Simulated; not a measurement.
# 1T-MnCl2 monolayer in a perpendicular field, part 2 of 2

Aim: how the 1T-MnCl2 monolayer screens a field along its normal, and what the field does to its bands. A positive field points along +c.

Plane-wave DFT, PBE-D3(BJ), built-in PAW.

So far. Step 2 (Relaxing the slab): The lattice constant a goes from 3.720 to 3.658 Å.

### 3. Single point, field 0

A sawtooth potential applies the field, turning back in the middle of the vacuum. With the dipole correction the typed value is the field outside the slab. The induced dipole is small, so the SCF threshold is tight.

The cell differs from the one that the last finished run ended in (c 34.959 → 20.800 Å).

Input file input.yaml:

```yaml
crystal:
  lattice:
    - [3.6578573996, 0.0, 0.0]
    - [-1.8289286998, 3.1677974315, 0.0]
    - [0.0, 0.0, 20.800266567]
  atoms:
    - { symbol: Cl, position: [0.6666666667, 0.3333333333, 0.4326867625], spin: 0.12 }
    - { symbol: Mn, position: [0.0, 0.0, 0.5], spin: 4.37 }
    - { symbol: Cl, position: [0.3333333333, 0.6666666667, 0.5673132375], spin: 0.12 }
magnetization:
  spin_polarized: true
kpoints:
  mp_grid: { grid: [18, 18, 1] }
  band_path:
    path: [[0, 0, 0], [0.5, 0, 0], [0.33333333, 0.33333333, 0], [0, 0, 0]]
    npoints: 16
hamiltonian:
  xc: pbe
  dispersion: d3bj
scf:
  occupations: { method: fermi_dirac, width: 0.02585 }
  convergence: { dr2_threshold: 1.0e-10 }
efield:
  axis: 3
  dipole_correction: true
  ramp_position: 0.97
  ramp_width: 0.06
  amplitude: 0
output:
  dos: { projected: true, e_range: [-6, 5] }
  write_potential: true
  write_density: true
  volumetric_format: npy
  elf: true
```

Run with:

```bash
$ dft run input.yaml --threads 2 --pin off --max-ram 3072MiB --backend cpu --events-out ev --progress --plain --runs-dir out
```

Numbers of over 12 decimals in the logs are rounded to 6 here.

What it wrote:

```text
[...]
Crystal: 3 atoms, lattice volume = 241.020 Å³
Basis set: ecut = 420 eV, 4653 PW (Γ)
Bands: 21, of which v1, the nominal top of the filled ones, is band 15 counted from 1 (14 counted from 0)
Symmetry: 6 space group operations
k-points: 37 of 324 (time reversal used)
[...]
Starting moments: Σ|m| = 4.61 μB on 3 of 3 sites
[...]
SCF iter   1: F=—  HF=-6060.221198 eV  |F-HF|=—  |Δ(HF+E_count)|=         —  Δρ=2.08e-2 (↑2.08e-2 ↓9.85e-3)  dr2=5.82e-1  dr2_m=4.18e-1  M=5.000 μB ∫|m|=5.000 μB  β_m=1.00  ethr=2.02e-3  p=0.000 e·Å  D=2.53e-14 V/Å  ΔV_dip=-0.00 eV  dr2_dipole=3.30e-12  V_vac-E_F(+/−)=5.19/5.19 eV  ⟨swp⟩=1.0  Hψ=11605  notcnv=0
[...]
efield: sawtooth ramp at fractional position 0.9700 (set: `efield.ramp_position`, or a place that a band, a saddle search or an elastic batch's reference lends), width 0.0600; the density the first Hamiltonian is built on has a dipole p = 0.000 e·Å; the dipole correction subtracts the counter field D = 2.53e-14 V/Å, which shifts the + side's vacuum level by -0.00 eV against the − side's; the planar-averaged density in the ramp window peaks in size at 2.0e-7 e/Å³
[...]
SCF iter   2: F=—  HF=-6060.827517 eV  |F-HF|=—  |Δ(HF+E_count)|=   6.06e-1  Δρ=5.00e-3 (↑3.79e-3 ↓5.00e-3)  dr2=1.61e-1  dr2_m=2.32e-3  M=5.000 μB ∫|m|=5.000 μB  β_m=1.00  ethr=2.01e-3  p=-0.000 e·Å  D=-6.67e-7 V/Å  ΔV_dip=0.00 eV  dr2_dipole=1.57e-12  V_vac-E_F(+/−)=4.86/4.86 eV  ⟨swp⟩=3.8  Hψ=3034  notcnv=0  defer=1  κ⁻¹=1.0e0(r=1)
density mixer auto → broyden: gapped, with few screened modes (density of states about μ 0.15 of a free-electron gas's, 12 screened modes)
SCF iter   3: F=—  HF=-6061.273917 eV  |F-HF|=—  |Δ(HF+E_count)|=   4.46e-1  Δρ=2.70e-3 (↑2.59e-3 ↓2.70e-3)  dr2=5.23e-2  dr2_m=2.16e-5  M=5.000 μB ∫|m|=5.000 μB  β_m=1.00  ethr=5.55e-4  p=-0.000 e·Å  D=-1.53e-7 V/Å  ΔV_dip=0.00 eV  dr2_dipole=1.62e-14  V_vac-E_F(+/−)=5.01/5.01 eV  ⟨swp⟩=3.0  Hψ=2789  notcnv=0  defer=15  κ⁻¹=5.2e-2(r=2)
[...]
SCF iter  14: F=-6061.618304 eV  HF=-6061.618304 eV  |F-HF|=0.00e0  |Δ(HF+E_count)|=  1.73e-11  Δρ=2.21e-8 (↑1.99e-8 ↓2.21e-8)  dr2=2.22e-12  dr2_m=4.67e-14  M=5.000 μB ∫|m|=5.000 μB  ethr=1.00e-12  p=0.000 e·Å  D=5.46e-9 V/Å  ΔV_dip=-0.00 eV  dr2_dipole=4.12e-16  V_vac-E_F(+/−)=5.42/5.42 eV  ⟨swp⟩=2.5  Hψ=4365  notcnv=0
SCF 1 converged in 14 iterations: F = -6061.618304 eV  dr2 = 2.22e-12
[...]
this state was not tested for a lower state beside it, because the mixer in use, unlike msr1, does not test its closes by its own steps (another_mixer; see scf.mixing.algorithm and scf.lower_state_search)
NSCF: frozen V_eff on 49 k-points
efield: sawtooth ramp at fractional position 0.9700 (kept from the solve that this one continues, or follows in the run), width 0.0600; the density the first Hamiltonian is built on has a dipole p = 0.000 e·Å; the dipole correction subtracts the counter field D = 5.46e-9 V/Å, which shifts the + side's vacuum level by -0.00 eV against the − side's; the planar-averaged density in the ramp window peaks in size at 2.8e-7 e/Å³
SCF converged after 14 iterations
Magnetization: 5.0000 μB (17.0000 up, 12.0000 down)
Absolute magnetization: 5.0000 μB (∫|ρ↑−ρ↓|, with the PAW one-centre terms)
[...]
Per-site moments (μB) at R_I (Å): [(0.118990, 1.045209), (4.369620, 1.045209), (0.118990, 1.045209)]
Free energy (F): -6061.618304 eV
[...]
Internal energy: -6061.618304 eV  (E = F + TS)
E sigma→0 (E₀):  -6061.618304 eV
Fermi energy:    -2.248762 eV
Dipole field:    D = -0.000000 V/Å  (p = -0.000000 e·Å, saw-weighted, corrected)
Work function:   Φ+ = 5.4213 eV   Φ− = 5.4213 eV
Levels:          The Fermi level and band energies are counted from a zero that moves with the ramp; work functions are not
[...]
--- Band table (eV; the first three rows and the last of 74) ---
  k-point 0 ↑: bands = [... 11 lower, -5.2141, -5.1835, -5.1835, -4.7470, -3.0989, -3.0989, 0.6416, 2.0349, ... 2 higher]
  k-point 1 ↑: bands = [... 11 lower, -5.3965, -5.0809, -5.0165, -4.6866, -3.1650, -3.1129, 0.7479, 2.1596, ... 2 higher]
  k-point 2 ↑: bands = [... 11 lower, -5.4323, -5.0577, -4.8666, -4.5928, -3.3257, -3.1487, 1.0381, 2.4768, ... 2 higher]
  k-point 36 ↓: bands = [... 11 lower, -5.8811, -0.7799, -0.6035, -0.6035, 0.0899, 0.0899, 3.8251, 5.0479, ... 2 higher]
```

The job ended after 35 s (2 threads of Intel Xeon Platinum 8259CL at 2.50GHz (Skylake/Cascade Lake), shared host; peak memory 0.77 GiB).

This step gave:

* gap on the k-mesh: 1.705 eV
* dipole along the normal: -2.58e-8 e·Å
* gap along the path: 1.704 eV
* ionisation energy, upper face: 6.271 eV
* electron affinity, upper face: 4.567 eV
* gap, the smaller of path and mesh: 1.704 eV

Running mean over a fixed 2.7 Å (it still follows the layers) of the planar mean; the ramp of the sawtooth is left out. Electron's electrostatic potential energy less the Fermi level against z:

z (Å), electron's electrostatic potential energy less the Fermi level (eV) and a bar from the least value:
```
      3.0       5.42 ##############################
      3.5       5.42 ##############################
      4.0       5.42 ##############################
      4.5       5.42 ##############################
      5.0       5.42 ##############################
      5.5       5.42 ##############################
      6.0       5.40 ##############################
      6.5       5.33 ##############################
      7.0       4.89 #############################
      7.5       3.38 #########################
      8.0       1.29 ###################
      8.5      -0.56 ##############
      9.0      -2.86 ########
      9.5      -5.06 ###
     10.0      -5.99 
     10.5      -6.11 
     11.0      -5.78 #
     11.5      -4.28 #####
     12.0      -1.88 ###########
     12.5       0.18 ################
     13.0       2.11 #####################
     13.5       4.11 ###########################
     14.0       5.16 #############################
     14.5       5.37 ##############################
     15.0       5.41 ##############################
     15.5       5.42 ##############################
     16.0       5.42 ##############################
     16.5       5.42 ##############################
     17.0       5.42 ##############################
     17.5       5.42 ##############################
```

The density of states has structure finer than the step of the table below, so its rows give means over 0.2 eV, whole bins alone (the curve runs from -6 to 2.85 eV). Peaks (eV: height): total -5.42: 11.2, -4.81: 10.7, -4.73: 15.6, -3.79: 10.4, -2.36: 10.1, 1.77: 12.8, 2.27: 8.96; up -5.42: 9.73, -4.81: 9.79, -4.73: 14.9, -2.80: 8.68, -2.47: 8.28, -2.36: 10.1, -1.07: 8.83; down -5.12: 6.37, -3.79: 8.68, -2.99: 5.87, 1.20: 7.13, 1.77: 12.8, 2.27: 8.96, 2.44: 4.65.

Density of states against energy, zero at the Fermi level of the run, which the smearing sets inside the gap; means over each step; values in states/eV a cell:

| energy (eV) | total | up | down |
| --- | --- | --- | --- |
| -5.8 | 2.05 | 1.75 | 0.301 |
| -5.6 | 2.41 | 1.42 | 0.990 |
| -5.4 | 4.56 | 3.02 | 1.55 |
| -5.2 | 3.57 | 0.949 | 2.62 |
| -5.0 | 3.43 | 0.798 | 2.64 |
| -4.8 | 6.35 | 5.45 | 0.907 |
| -4.6 | 4.27 | 3.52 | 0.747 |
| -4.4 | 2.71 | 1.90 | 0.806 |
| -4.2 | 2.98 | 1.32 | 1.66 |
| -4.0 | 5.43 | 2.34 | 3.09 |
| -3.8 | 7.57 | 1.95 | 5.63 |
| -3.6 | 3.74 | 1.16 | 2.58 |
| -3.4 | 3.18 | 0.956 | 2.22 |
| -3.2 | 3.35 | 1.43 | 1.92 |
| -3.0 | 2.41 | 0.192 | 2.22 |
| -2.8 | 4.85 | 4.64 | 0.209 |
| -2.6 | 3.56 | 3.56 | 0 |
| -2.4 | 6.25 | 6.25 | 0 |
| -2.2 | 0.496 | 0.496 | 0 |
| -2.0 | 0 | 0 | 0 |
| -1.8 | 0 | 0 | 0 |
| -1.6 | 0 | 0 | 0 |
| -1.4 | 0.237 | 0.237 | 0 |
| -1.2 | 4.32 | 4.32 | 0 |
| -1.0 | 5.29 | 5.29 | 0 |
| -0.8 | 0.192 | 0.192 | 0 |
| -0.6 | 0 | 0 | 0 |
| -0.4 | 0 | 0 | 0 |
| -0.2 | 0 | 0 | 0 |
| 0.0 | 0 | 0 | 0 |
| 0.2 | 0 | 0 | 0 |
| 0.4 | 0 | 0 | 0 |
| 0.6 | 0 | 0 | 0 |
| 0.8 | 0.241 | 0 | 0.241 |
| 1.0 | 1.62 | 0 | 1.62 |
| 1.2 | 2.93 | 0 | 2.93 |
| 1.4 | 2.19 | 0 | 2.19 |
| 1.6 | 3.57 | 0 | 3.57 |
| 1.8 | 3.76 | 0 | 3.76 |
| 2.0 | 0.176 | 0 | 0.176 |
| 2.2 | 5.50 | 0 | 5.50 |
| 2.4 | 3.79 | 0 | 3.79 |
| 2.6 | 0.441 | 0 | 0.441 |

Projected DOS per atom over height of the atomic layer and energy from the Fermi level. Layers: Cl Mn Cl from below.

Values in states/eV, 22 rows by 3 columns, each cell a mean:
```
0.07 0.86 0.07
0.29 3.30 0.29
0.04 3.10 0.04
0.05 2.47 0.05
0.03 1.51 0.03
0.00 0.00 0.00
0.00 0.00 0.00
0.00 0.00 0.00
0.00 0.00 0.00
0.86 2.02 0.86
0.25 0.71 0.25
0.00 0.00 0.00
0.20 1.30 0.20
0.32 4.03 0.32
0.99 1.05 0.99
1.51 0.33 1.51
2.73 0.75 2.73
1.37 0.44 1.37
1.65 1.47 1.65
1.52 0.66 1.52
1.59 0.68 1.59
0.76 0.46 0.76
```
Columns: height of the atomic layer (Å) from 9 to 11.8; rows upwards: energy from the Fermi level (eV) from -5.96 to 2.77.

Projected DOS per atom, spin up over height of the atomic layer and energy from the Fermi level. Layers: Cl Mn Cl from below.

Ten even steps from '_' (0.00 states/eV) to '@' (4.03 states/eV), each cell a mean:
```
______
______
______
______
______
______
______
______
______
::++::
__..__
______
__--__
__@@__
__::__
..__..
::__::
..__..
------
__..__
::..::
..__..
```
Columns: height of the atomic layer (Å) from 9 to 11.8; rows upwards: energy from the Fermi level (eV) from -5.96 to 2.77.

Projected DOS per atom, spin down over height of the atomic layer and energy from the Fermi level. Layers: Cl Mn Cl from below.

Ten even steps from '_' (0.00 states/eV) to '@' (3.30 states/eV), each cell a mean:
```
__::__
__@@__
__@@__
__##__
__==__
______
______
______
______
______
______
______
______
______
::__::
--__--
++..++
::__::
..__..
--__--
..__..
______
```
Columns: height of the atomic layer (Å) from 9 to 11.8; rows upwards: energy from the Fermi level (eV) from -5.96 to 2.77.

Deep bands are left out, so band numbers here count from the lowest band kept and differ from the log's. Electronic bands along the path, in eV, zero at the Fermi level of the run, which the smearing sets inside the gap; # counts the bands kept:

| point | up #8 | up #9 | up #10 | up #11 | down #7 | down #8 | down #9 | down #10 |
| --- | --- | --- | --- | --- | --- | --- | --- | --- |
| Γ | -2.93 | -2.50 | -0.85 | -0.85 | 1.20 | 1.20 | 1.45 | 2.29 |
| halfway | -2.47 | -2.29 | -1.32 | -0.98 | 1.05 | 1.56 | 1.69 | 2.13 |
| M | -2.65 | -2.50 | -1.00 | -0.93 | 0.85 | 1.75 | 1.79 | 2.40 |
| halfway | -2.56 | -2.44 | -1.14 | -1.04 | 1.15 | 1.72 | 1.72 | 2.30 |
| K | -2.42 | -2.42 | -1.18 | -1.18 | 1.47 | 1.65 | 1.65 | 2.34 |
| halfway | -2.38 | -2.36 | -1.20 | -1.18 | 1.32 | 1.33 | 1.77 | 2.15 |
| Γ | -2.93 | -2.50 | -0.85 | -0.85 | 1.20 | 1.20 | 1.45 | 2.29 |

Spin density in the ca plane at fractional y = 0.000, with atoms of Mn within 0.2 Å of it.

Ten even steps from '0' (0.0 e/Å³) to '9' (7.9 e/Å³), each cell a mean:
```
00000000000000000000000363000000000000000000
00000000000000000000000010000000000000000000
00000000000000000000000000000000000000000000
00000000000000000000000000000000000000000000
00000000000000000000000000000000000000000000
00000000000000000000000000000000000000000000
00000000000000000000000000000000000000000000
00000000000000000000000000000000000000000000
00000000000000000000000231000000000000000000
00000000000000000000001594000000000000000000
```
Columns run along c (16.0 Å, from fractional 0.08 to 0.85 of the cell), rows up along a (3.7 Å). Atoms in or near the plane, at fractional coordinates: Mn at (0.50, 0.00).

Valence density in the ca plane at fractional y = 0.000, with atoms of Mn within 0.2 Å of it. It is the smooth field of the valence electrons, not physical close to the nuclei.

Ten steps, logarithmic in the rise over the least value, from '0' (0 e/Å³) to '9' (25 e/Å³), each cell a mean:
```
00000000000000000000014797310000000000000000
00000000000000000000012454210000000000000000
00000000000000000000111111111000000000000000
00000000000000000001111001111100000000000000
00000000000000000001211000112100000000000000
00000000000000000001111000111100000000000000
00000000000000000001111111111100000000000000
00000000000000000000011332110000000000000000
00000000000000000000013676310000000000000000
00000000000000000000015898410000000000000000
```
Columns run along c (16.0 Å, from fractional 0.08 to 0.85 of the cell), rows up along a (3.7 Å). Atoms in or near the plane, at fractional coordinates: Mn at (0.50, 0.00).

ELF in the ca plane at fractional y = 0.000, with atoms of Mn within 0.2 Å of it. It is the smooth field of the valence electrons, not physical close to the nuclei.

Ten even steps from '0' (0.00) to '9' (0.88), each cell a mean:
```
00000000000000000000014797310000000000000000
00000000000000000001112454111100000000000000
00000000000000000235542111245431000000000000
00000000000000002467874112478764100000000000
00000000000000012578886212688875200000000000
00000000000000002478875212588874200000000000
00000000000000001356653111367652100000000000
00000000000000000123321232123210000000000000
00000000000000000000113676211000000000000000
00000000000000000000014898410000000000000000
```
Columns run along c (16.0 Å, from fractional 0.08 to 0.85 of the cell), rows up along a (3.7 Å). Atoms in or near the plane, at fractional coordinates: Mn at (0.50, 0.00).

The gap is 1.70 eV, with the valence edge 6.27 eV and the conduction edge 4.57 eV under the upper vacuum level.

### 4. Atoms held, field 0.1 V/Å

input.yaml: that of step 3 with these lines changed.

```diff
@@ -27,5 +27,4 @@
   ramp_width: 0.06
-  amplitude: 0
+  amplitude: 0.1
 output:
-  dos: { projected: true, e_range: [-6, 5] }
   write_potential: true
@@ -33,2 +32 @@
   volumetric_format: npy
-  elf: true
```

What it wrote:

```text
[...]
Crystal: 3 atoms, lattice volume = 241.020 Å³
Basis set: ecut = 420 eV, 4653 PW (Γ)
Bands: 21, of which v1, the nominal top of the filled ones, is band 15 counted from 1 (14 counted from 0)
Symmetry: 6 space group operations
k-points: 37 of 324 (time reversal used)
[...]
Starting moments: Σ|m| = 4.61 μB on 3 of 3 sites
[...]
k-point 1 ↑: bands = [... 11 lower, -5.3968, -5.0812, -5.0168, -4.6867, -3.1651, -3.1131, 0.7446, 2.1530, ... 2 higher]
  k-point 2 ↑: bands = [... 11 lower, -5.4326, -5.0580, -4.8669, -4.5930, -3.3258, -3.1489, 1.0344, 2.4582, ... 2 higher]
  k-point 36 ↓: bands = [... 11 lower, -5.8624, -0.7802, -0.6044, -0.6033, 0.0878, 0.0914, 3.8244, 5.0370, ... 2 higher]
[key lines of the parts left out:]
SCF converged after 14 iterations
Magnetization: 5.0000 μB (17.0000 up, 12.0000 down)
Free energy (F): -6061.619587 eV
Fermi energy:    -2.249000 eV
Dipole field:    D = 0.019269 V/Å  (p = 0.025666 e·Å, saw-weighted, corrected)
```

Run time: 32 s. Hardware: 2 threads; peak memory 0.78 GiB.

The dipole is 0.0257 e·Å, and the gap 1.704 eV.

### 5. Single point, field -0.1 V/Å

input.yaml: that of step 4 with these lines changed.

```diff
@@ -27,3 +27,3 @@
   ramp_width: 0.06
-  amplitude: 0.1
+  amplitude: -0.1
 output:
```

What it wrote:

```text
[...]
Crystal: 3 atoms, lattice volume = 241.020 Å³
Basis set: ecut = 420 eV, 4653 PW (Γ)
Bands: 21, of which v1, the nominal top of the filled ones, is band 15 counted from 1 (14 counted from 0)
Symmetry: 6 space group operations
k-points: 37 of 324 (time reversal used)
[...]
Starting moments: Σ|m| = 4.61 μB on 3 of 3 sites
[...]
k-point 1 ↑: bands = [... 11 lower, -5.3968, -5.0812, -5.0168, -4.6867, -3.1651, -3.1131, 0.7446, 2.1530, ... 2 higher]
  k-point 2 ↑: bands = [... 11 lower, -5.4326, -5.0580, -4.8669, -4.5930, -3.3258, -3.1489, 1.0344, 2.4582, ... 2 higher]
  k-point 36 ↓: bands = [... 11 lower, -5.8624, -0.7802, -0.6044, -0.6033, 0.0878, 0.0914, 3.8244, 5.0370, ... 2 higher]
[key lines of the parts left out:]
SCF converged after 14 iterations
Magnetization: 5.0000 μB (17.0000 up, 12.0000 down)
Free energy (F): -6061.619587 eV
Fermi energy:    -2.249000 eV
Dipole field:    D = -0.019269 V/Å  (p = -0.025666 e·Å, saw-weighted, corrected)
```

The job ended after 32 s (2 threads; peak memory 0.78 GiB).

The dipole is -0.0257 e·Å, and the gap 1.704 eV.

### 6. Response, atoms held

This step: plane-wave DFT, PBE-D3(BJ), built-in PAW; response to a field along the normal, atoms held.

The dipoles give the slope, and the difference of two potentials shows where the field is screened.

Numbers from this step:

* equivalent conductor thickness p/(ε₀AE): 4.008 Å
* distance between the outer atoms: 2.800 Å

Table of dipole of the cell by applied field:

| applied field (V/Å) | dipole of the cell (e·Å) |
| --- | --- |
| -0.1000 | -0.0257 |
| 0.0000 | -2.6e-8 |
| 0.1000 | 0.0257 |

The total moment stays at 5 μB for applied field from -0.1 to 0.1 V/Å.

Local field over the applied field, running mean. From the potentials at -0.1 and 0.1 V/Å; running mean over 2.5 Å. Local field over applied field against z:

| z (Å) | local field over applied field |
| --- | --- |
| 4.04 | 1.000 |
| 4.33 | 1.000 |
| 4.77 | 0.999 |
| 5.06 | 0.998 |
| 5.49 | 0.996 |
| 5.78 | 0.991 |
| 6.07 | 0.982 |
| 6.50 | 0.953 |
| 6.79 | 0.915 |
| 7.08 | 0.858 |
| 7.51 | 0.737 |
| 7.80 | 0.644 |
| 8.23 | 0.500 |
| 8.52 | 0.410 |
| 8.81 | 0.332 |
| 9.24 | 0.248 |
| 9.53 | 0.215 |
| 9.82 | 0.196 |
| 10.26 | 0.183 |
| 10.54 | 0.183 |
| 10.98 | 0.196 |
| 11.27 | 0.215 |
| 11.56 | 0.248 |
| 11.99 | 0.332 |
| 12.28 | 0.410 |
| 12.57 | 0.500 |
| 13.00 | 0.644 |
| 13.29 | 0.737 |
| 13.72 | 0.858 |
| 14.01 | 0.915 |
| 14.30 | 0.953 |
| 14.73 | 0.982 |
| 15.02 | 0.991 |
| 15.31 | 0.996 |
| 15.74 | 0.998 |
| 16.03 | 0.999 |
| 16.47 | 1.000 |
| 16.76 | 1.000 |

Electrons, planar mean, per unit field. The induced electron density by z:

| z (Å) | induced electron density (e/Å³ per V/Å) |
| --- | --- |
| 4.5 | 1.2e-6 |
| 5.0 | 4.7e-6 |
| 5.5 | 1.7e-5 |
| 6.0 | 6.2e-5 |
| 6.5 | 2.1e-4 |
| 7.0 | 6.5e-4 |
| 7.5 | 0.00174 |
| 8.0 | 0.00336 |
| 8.5 | 0.00261 |
| 9.0 | 9.1e-4 |
| 9.5 | -3.3e-4 |
| 10.0 | -0.00103 |
| 10.5 | 2.5e-4 |
| 11.0 | 0.00111 |
| 11.5 | -2.0e-4 |
| 12.0 | -0.00149 |
| 12.5 | -0.00337 |
| 13.0 | -0.00278 |
| 13.5 | -0.00120 |
| 14.0 | -4.1e-4 |
| 14.5 | -1.3e-4 |
| 15.0 | -3.7e-5 |
| 15.5 | -1.0e-5 |
| 16.0 | -2.8e-6 |
| 16.5 | -7.3e-7 |

By hand: between -0.1 and 0.1 V/Å the dipole changes by 0.05133 e·Å, a slope of 0.2567 e·Å²/V. A perfect conductor of thickness t has p = ε₀AEt, so t = 180.95 × 0.2567 / 11.587 = 4.01 Å (e/ε₀ = 180.95 V·Å, A in Å²).

The induced dipole is that of a conductor 4.01 Å thick.

### 7. Outcome

```json
{
 "gap without field": "1.70 eV",
 "ionisation energy, upper face": "6.27 eV",
 "electron affinity, upper face": "4.57 eV",
 "equivalent conductor thickness, atoms held": "4.01 Å"
}
```

In words: The induced dipole equals that of a perfect conductor 4.01 Å thick, while the outer atoms lie 2.80 Å apart; an out-of-plane ε follows only once a thickness t is chosen, by 1 − 1/ε = 4.01 Å / t. The gap stays within 0.01 eV of 1.70 eV over the fields run, up to 0.1 V/Å in size. Semilocal functionals give gaps that are too small, and excitons are not included. The magnetic order is the one reached from the typed start; other orders were not compared.

[Logs are printed without paths, hosts, clocks, repeated set-up lines and the standing remarks that a program may print on its own settings, such as how far it seeks lower states.]

[Hosts, paths, dates, database ids (printed as entryN), source tags and the programs' standing remarks are cut or masked in the printed files.]

[Maps of the electrostatic potential energy from the program leave out the sawtooth potential of an applied field or a dipole correction, so their vacuum need not be flat; planar profiles and work functions include it.]
